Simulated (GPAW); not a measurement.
# Screening of a field by alpha-Al2Se3 ferroelectric layer monolayer, part 3 of 3

How does alpha-Al2Se3 ferroelectric layer monolayer screen a perpendicular field?

GPAW 26.7.0; GPAW, PAW setups; layer in a repeated cell with vacuum, relaxation of atoms and in-plane cell (the session's first sound run).

So far. Step 9 (In a field): The dipole is now -0.0106 e Å, against -0.12 in the run without a field.

## 10. In a field

File run.py:

```python
import json
import numpy as np
from ase import Atoms
from gpaw import GPAW, PW
from gpaw.external import ConstantElectricField

slab = Atoms(
    ['Se', 'Al', 'Se', 'Al', 'Se'],
    positions=[
        [0.00000, -0.00000, 7.00000],
        [-0.00000, 2.18803, 8.13295],
        [-0.00000, 2.18803, 10.46756],
        [1.89489, 1.09402, 12.04588],
        [0.00000, 0.00000, 13.27187]],
    cell=[[3.78978, 0.0, 0.0], [-1.89489, 3.28205, 0.0], [0.0, 0.0, 20.2719]],
    pbc=[True, True, False])

slab.calc = GPAW(mode=PW(400), xc='PBE', kpts={'size': (9, 9, 1), 'gamma': True},
                 occupations={'name': 'fermi-dirac', 'width': 0.05}, nbands='200%',
                 convergence={'density': 1e-05}, maxiter=200,
                 poissonsolver={'dipolelayer': 'xy'},
                 external=ConstantElectricField(0.3, [0, 0, 1]),
                 symmetry={'tolerance': 1e-3}, txt='slab.txt')
result = {}
energy = slab.get_potential_energy()
fermi = slab.calc.get_fermi_level()
v = slab.calc.get_electrostatic_potential().mean((0, 1)) - fermi
n = slab.calc.get_pseudo_density().mean((0, 1))
L = slab.cell[2, 2]
z = np.arange(len(v)) * L / len(v)
low, high = slab.positions[:, 2].min(), slab.positions[:, 2].max()
below, above = np.interp([low - 4.8, high + 4.8], z, v)
slopes = [np.interp(x, z, np.gradient(v, z)) for x in (low - 4.8, high + 4.8)]
eps = np.array([[slab.calc.get_eigenvalues(k, s) for k in range(len(slab.calc.get_ibz_k_points()))]
                for s in range(slab.calc.get_number_of_spins())]) - fermi
top, bottom = eps[eps < 0].max(), eps[eps > 0].min()
dipole = slab.get_dipole_moment()[2]
print(f'energy {energy:.4f} eV, Fermi level {fermi:.4f} eV, dipole {dipole:.5f} e A')
print(f'potential 4.8 A off the faces, from the Fermi level: lower {below:.4f} eV, upper {above:.4f} eV')
print(f'slope of the potential there: lower {slopes[0]:.5f}, upper {slopes[1]:.5f} eV/A')
print(f'nearest levels on the mesh: {top:.4f} and {bottom:.4f} eV')
print('magnetic moment', round(slab.get_magnetic_moment(), 3))
result.update(energy=energy, fermi=fermi, dipole=dipole, below=below, above=above, slopes=slopes, edges=[top, bottom],
              z=z.tolist(), v=v.tolist(), n=n.tolist(), positions=slab.positions.tolist(),
              forces=slab.get_forces(apply_constraint=False).tolist(), moments=slab.get_magnetic_moments().tolist())
json.dump(result, open('result.json', 'w'))
```

Run with:

```sh
OMP_NUM_THREADS=1 OPENBLAS_NUM_THREADS=1 python run.py
```

The job ended after 56 s (1 thread of Intel Xeon Platinum 8488C (Sapphire Rapids), shared host; peak memory 0.3 GiB).

The electrostatic potential energy of an electron (without an applied field's), less the Fermi level, planar mean oscillates, so the rows of the table below give means over windows of 0.5 Å about each position, cut where the curve ends. Its maxima inside the range that stand out by 2 % of the span (Å: eV): 7.71: -8.38, 9.40: 1.74, 11.30: -3.31, 12.56: -6.87. Its minima: 7.07: -16.2, 8.02: -9.34, 10.45: -14.6, 12.04: -8.81, 13.30: -15.7.

Table of electrostatic potential energy of an electron (without an applied field's), less the Fermi level, planar mean by z; means over each step:

z (Å), electrostatic potential energy of an electron (without an applied field's), less the Fermi level, planar mean (eV) and a bar from the least value:
```
      0.0        4.9 ##############################
      0.5        5.1 ##############################
      1.0        5.1 ##############################
      1.5        5.1 ##############################
      2.0        5.1 ##############################
      2.5        5.1 ##############################
      3.0        5.1 ##############################
      3.5        5.1 ##############################
      4.0        5.1 ##############################
      4.5        5.1 ##############################
      5.0        4.9 ##############################
      5.5        4.5 #############################
      6.0        2.5 ##########################
      6.5       -4.7 ###############
      7.0      -14.7 
      7.5      -10.1 #######
      8.0       -9.0 #########
      8.5       -5.5 ##############
      9.0        0.1 ######################
      9.5        1.2 ########################
     10.0       -5.1 ###############
     10.5      -13.1 ##
     11.0       -5.9 #############
     11.5       -4.5 ###############
     12.0       -8.2 ##########
     12.5       -7.4 ###########
     13.0      -12.2 ####
     13.5      -11.3 #####
     14.0       -0.7 #####################
     14.5        3.3 ###########################
     15.0        4.2 #############################
     15.5        4.4 #############################
     16.0        4.4 #############################
     16.5        4.4 #############################
     17.0        4.4 #############################
     17.5        4.4 #############################
     18.0        4.4 #############################
     18.5        4.4 #############################
     19.0        4.4 #############################
     19.5        4.4 #############################
     20.0        4.5 #############################
```

The dipole is now 0.0446 e Å, against -0.12 in the run without a field.

## 11. The series

The members are put on one axis.

This step: induced dipole against applied field (GPAW 26.7.0).

The dipole along the normal by field:

```csv
field (V/Å),dipole along the normal (e·Å)
-0.200,-0.231
-0.100,-0.176
-0.050,-0.148
0.000,-0.120
0.050,-0.0932
0.100,-0.0656
0.200,-0.0106
0.300,0.0446
```

## 12. A changed run

One more run, with changed settings.

This step: GPAW, PAW setups; slab in vacuum (GPAW 26.7.0).

run.py: that of step 10 with these lines changed.

```diff
@@ -4,3 +4,2 @@
 from gpaw import GPAW, PW
-from gpaw.external import ConstantElectricField
 
@@ -17,7 +16,6 @@
 
-slab.calc = GPAW(mode=PW(400), xc='PBE', kpts={'size': (9, 9, 1), 'gamma': True},
+slab.calc = GPAW(mode=PW(400), xc='PBE', kpts={'size': (1, 1, 1), 'gamma': True},
                  occupations={'name': 'fermi-dirac', 'width': 0.05}, nbands='200%',
-                 convergence={'density': 1e-05}, maxiter=200,
+                 convergence={'density': 1e-05}, maxiter=75,
                  poissonsolver={'dipolelayer': 'xy'},
-                 external=ConstantElectricField(0.3, [0, 0, 1]),
                  symmetry={'tolerance': 1e-3}, txt='slab.txt')
```

It took 6.9 s on 1 thread; peak memory 0.17 GiB.

The run finished. A setting was moved off its sound value on purpose, so it serves as a test and not as the result.

The fault put into the input: one k-point (kpts = [1, 1]).

The two runs compared:

```
                     quantity   this run  sound run  difference
dipole along the normal (e·Å)  -0.072218   -0.12045      0.0482
     upper work function (eV)     5.3976     5.6323      -0.235
     lower work function (eV)     4.3436     3.8766       0.467
 upper ionisation energy (eV)     6.4446     6.4811     -0.0365
```

The two runs differ clearly in the dipole along the normal: -0.0722 e·Å against -0.120 e·Å.

## 13. Summary of results

| Quantity | Value |
| --- | --- |
| work function, upper and lower face (Fermi level placed in the gap by the smearing) | 5.632 and 3.877 eV |
| ionisation energy from the upper face (highest filled level on the mesh) | 6.48 eV |
| electron affinity from the upper face (lowest empty Kohn-Sham level on the mesh) | 4.79 eV |
| dipole along the normal | -0.120 e Å |
| induced dipole per field | 0.550 e Å per V/Å |
| out-of-plane polarisability per area, α/(ε0 A) | 8.01 Å |

The field induces 0.550 e Å per V/Å, a polarisable thickness α/(ε0 A) of 8.01 Å beside 6.27 Å between the outermost nuclei. A perfect conductor would give the distance between its two image planes; a dielectric of thickness t gives t(1 - 1/ε). The two faces differ by 1.8 eV, the step that the slab's dipole makes (e p/(ε0 A) gives 1.8 eV), so the dipole layer is needed. The levels nearest the Fermi level on the mesh lie 1.69 eV apart, so the slab is gapped there: the smearing puts the Fermi level inside the gap, and from either face the ionisation energy is the work function plus 0.85 eV. Both are Kohn-Sham levels on the mesh, and semilocal gaps are too small, so the affinity tends to come out too large and the ionisation energy too small. The induced dipole is linear in the field over this range. The relaxation of atoms and cell ran in a fully periodic cell without the dipole layer, so the atoms of this polar layer felt a small spurious field. The layer's cell and atoms come from the relaxation; spin-orbit coupling and temperature are left out.

[Logs are printed without paths, hosts, clocks, repeated set-up lines and the standing remarks that a program may print on its own settings, such as how far it seeks lower states.]

[Hosts, paths, dates, database ids (printed as entryN), source tags and the programs' standing remarks are cut or masked in the printed files.]
